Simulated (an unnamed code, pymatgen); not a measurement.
## HAuS2: calculated diffraction lines

Space group P-1 (no. 2), a = 4.5314 Å, b = 5.8626 Å, c = 6.2881 Å, α = 93.56°, β = 90.03°, γ = 101.04°.

| site | atom | x | y | z |
| --- | --- | --- | --- | --- |
| 1h | Au | 1/2 | 1/2 | 1/2 |
| 1c | Au | 0 | 1/2 | 0 |
| 2i | S | 0.9009 | 0.7259 | 0.3135 |
| 2i | S | 0.3144 | 0.2881 | 0.1765 |
| 2i | H | 0.9127 | 0.8783 | 0.7472 |

The structure is made up (other elements in a known structure type) and was relaxed with DFT (PBE) in that symmetry; it need not be stable.

Q: Which lines appear with Cu Kα (mean) X-rays, λ = 1.54184 Å between 0° and 45°, and how strong are they (lines of intensity 0.5 or more; no thermal factor)?

```csv
2θ (°),d (Å),I,hkl
15.430,5.7425,100.0,010
22.822,3.8966,2.7,1 -1 0
24.384,3.6504,29.1,1 0 -1
24.683,3.6069,22.1,101
26.539,3.3587,31.9,1 -1 1
27.323,3.2641,14.6,-1 1 1
27.626,3.2289,1.6,110
28.446,3.1377,12.5,002
30.562,2.9251,26.1,1 1 -1
31.149,2.8713,8.0,020
31.615,2.8300,8.3,0 1 -2
31.729,2.8201,10.8,111
33.399,2.6828,20.8,012
35.214,2.5486,0.8,102
36.046,2.4917,15.6,1 -2 1
37.365,2.4067,0.6,-1 1 2
37.441,2.4020,9.5,-1 2 1
40.571,2.2236,7.5,200
40.599,2.2221,7.4,2 -1 0
41.251,2.1885,9.7,0 2 -2
42.331,2.1351,9.4,1 2 -1
42.981,2.1044,0.7,2 0 -1
43.020,2.1025,0.6,2 -1 1
43.508,2.0801,0.5,1 -2 2
43.916,2.0617,7.6,121
44.081,2.0543,10.9,022
```

The strongest lines are 010 at 15.43°, 1 -1 1 at 26.54° and 1 0 -1 at 24.38°. Calculated with pymatgen: kinematic powder X-ray diffraction, neutral independent atoms without anomalous dispersion, Lorentz-polarisation factor of an unpolarised beam without monochromator.

Intensity goes as |F|² × multiplicity × Lorentz-polarisation factor, with F = Σ f exp(−B s²) × Σ exp 2πi(hx + ky + lz) over the elements, s = sin θ/λ (f in electrons):

| hkl | s (Å⁻¹) | Au: f·T × phase sum | S: f·T × phase sum | H: f·T × phase sum | abs F | m | LP | I |
| --- | --- | --- | --- | --- | --- | --- | --- | --- |
| 010 | 0.087 | 75.98 × (-2.00) | 14.56 × (-0.78) | 0.85 × (1.44) | 162.0 | 2 | 108.0 | 100.0 |
| 020 | 0.174 | 69.43 × (2.00) | 11.84 × (-3.68) | 0.56 × (0.08) | 95.3 | 2 | 24.9 | 8.0 |
| 110 | 0.155 | 70.99 × (0.00) | 12.43 × (-3.00) | 0.62 × (0.51) | 36.9 | 2 | 32.2 | 1.6 |

For 010, |F| is 76 % of what all atoms in phase would give; for 110 it is 19 %.

Give the powder pattern for neutrons of λ = 1.225 Å, 2θ from 1° to 30° (lines of intensity 1 or more; no thermal factor).

| 2θ (°) | d (Å) | I | hkl |
| --- | --- | --- | --- |
| 12.246 | 5.7425 | 100.0 | 010 |
| 15.833 | 4.4472 | 1.8 | 100 |
| 16.088 | 4.3770 | 3.5 | 0 1 -1 |
| 17.147 | 4.1087 | 2.7 | 011 |
| 19.319 | 3.6504 | 8.3 | 1 0 -1 |
| 19.554 | 3.6069 | 16.8 | 101 |
| 21.015 | 3.3587 | 28.5 | 1 -1 1 |
| 21.631 | 3.2641 | 2.7 | -1 1 1 |
| 21.870 | 3.2289 | 6.7 | 110 |
| 22.514 | 3.1377 | 13.6 | 002 |
| 24.174 | 2.9251 | 44.7 | 1 1 -1 |
| 26.395 | 2.6828 | 12.4 | 012 |
| 26.464 | 2.6759 | 3.0 | 0 2 -1 |
| 26.671 | 2.6555 | 4.2 | 1 -2 0 |
| 27.474 | 2.5793 | 5.0 | 1 0 -2 |
| 27.791 | 2.5505 | 2.5 | 021 |
| 28.460 | 2.4917 | 7.7 | 1 -2 1 |
| 29.547 | 2.4020 | 13.8 | -1 2 1 |

The strongest lines are 010 at 12.25°, 1 1 -1 at 24.17° and 1 -1 1 at 21.02°. Calculated with pymatgen: kinematic powder neutron diffraction, constant wavelength, bound coherent scattering lengths of natural elements, Lorentz factor 1/(sin² θ cos θ), nuclear scattering alone.

Scattering powers: Au Z = 79, b = 7.63 fm, S Z = 16, b = 2.847 fm and H Z = 1, b = -3.739 fm. H scatters neutrons with a negative length.

Natural hydrogen adds a large incoherent background, which is why such samples are usually deuterated.

What the underlying runs cost (HAuS2), all on 4 threads of Intel Xeon Platinum 8559C (Emerald Rapids), shared host:

| program | run | level | atoms | k-mesh | cutoff | wall time |
| --- | --- | --- | --- | --- | --- | --- |
| pymatgen | X-ray powder pattern | – | – | – | – | 1.2 s |
| pymatgen | neutron powder pattern | – | – | – | – | 1.3 s |
| unnamed code | cell relaxation | PBE | 8 | 6×5×4 | 420 eV | 77 s |

[Logs are printed without paths, hosts, clocks, repeated set-up lines and the standing remarks that a program may print on its own settings, such as how far it seeks lower states.]

[A formula made up here can match a known compound.]
